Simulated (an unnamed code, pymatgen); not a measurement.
# What does CrBPtN look like in a diffractometer?

Space group Amm2 (no. 38), a = 2.6711 Å, b = 2.6934 Å, c = 12.7350 Å.

```
site  atom    x    y       z
  2a    Pt    0  1/2  0.2891
  2b    Cr  1/2    0  0.1500
  2b     N  1/2  1/2  0.0271
  2a     B    0  1/2  0.0599
```

A made-up structure: cell and coordinates come from a PBEsol relaxation of a made-up starting structure.

Q: Which lines appear with neutrons of λ = 1.5402 Å (absorption by B left out) between 0° and 80°, and how strong are they (lines of intensity 0.1 or more; isotropic B of 0.88 Å² (Pt), 1.44 Å² (Cr), 1.47 Å² (N) and 2.04 Å² (B))?

```csv
2θ (°),d (Å),I,hkl
13.893,6.3675,41.4,002
27.996,3.1838,95.4,004
33.513,2.6711,0.7,100
33.985,2.6351,62.7,011
36.437,2.4632,61.6,102
39.585,2.2742,100.0,013
42.548,2.1225,1.3,006
44.214,2.0463,18.0,104
48.475,1.8759,59.6,111
49.182,1.8506,57.8,015
52.812,1.7316,12.5,113
55.217,1.6618,34.5,106
57.864,1.5919,29.6,008
60.829,1.5212,59.9,115
61.436,1.5076,15.8,017
68.549,1.3675,11.3,108
69.758,1.3467,29.6,020
70.425,1.3356,29.0,200
71.534,1.3176,2.0,022
71.826,1.3129,7.0,117
72.194,1.3071,2.0,202
75.871,1.2527,7.1,019
76.763,1.2403,25.0,024
77.407,1.2316,24.6,204
79.645,1.2025,0.3,120
```

The strongest lines are 013 at 39.59°, 004 at 28.00° and 011 at 33.98°. These are simulated lines (pymatgen; kinematic powder neutron diffraction, constant wavelength, bound coherent scattering lengths of natural elements, Lorentz factor 1/(sin² θ cos θ), nuclear scattering alone).

Intensity goes as |F|² × multiplicity × Lorentz factor, with F = Σ b exp(−B s²) × Σ exp 2πi(hx + ky + lz) over the elements, s = sin θ/λ (b in fm):

| hkl | s (Å⁻¹) | Pt: b·T × phase sum | Cr: b·T × phase sum | N: b·T × phase sum | B: b·T × phase sum | abs F | m | L | I |
| --- | --- | --- | --- | --- | --- | --- | --- | --- | --- |
| 013 | 0.220 | 9.20 × (-1.34+1.48i) | 3.39 × (-1.90+0.62i) | 8.72 × (-1.74-0.98i) | 4.80 × (-0.85-1.81i) | 38.2 | 4 | 9.3 | 100.0 |
| 113 | 0.289 | 8.92 × (-1.34+1.48i) | 3.22 × (1.90-0.62i) | 8.28 × (1.74+0.98i) | 4.47 × (-0.85-1.81i) | 12.2 | 8 | 5.6 | 12.5 |
| 102 | 0.203 | 9.26 × (-1.76-0.94i) | 3.43 × (0.62-1.90i) | 8.81 × (-1.88-0.67i) | 4.87 × (1.46+1.37i) | 27.8 | 4 | 10.8 | 61.6 |

For 013, |F| is 73 % of what all atoms in phase would give; for 113 it is 25 %.

Measured cost of the runs behind these results (CrBPtN), all on 4 threads of Arm Neoverse V2, shared host:

| program | run | level | atoms | k-mesh | cutoff | wall time |
| --- | --- | --- | --- | --- | --- | --- |
| pymatgen | neutron powder pattern | – | – | – | – | 1.1 s |
| unnamed code | cell relaxation | PBEsol, spin-polarised | 4 | 9×9×9 | 420 eV | 4.7 min |

[Logs are printed without paths, hosts, clocks, repeated set-up lines and the standing remarks that a program may print on its own settings, such as how far it seeks lower states.]

[A formula made up here can match a known compound.]
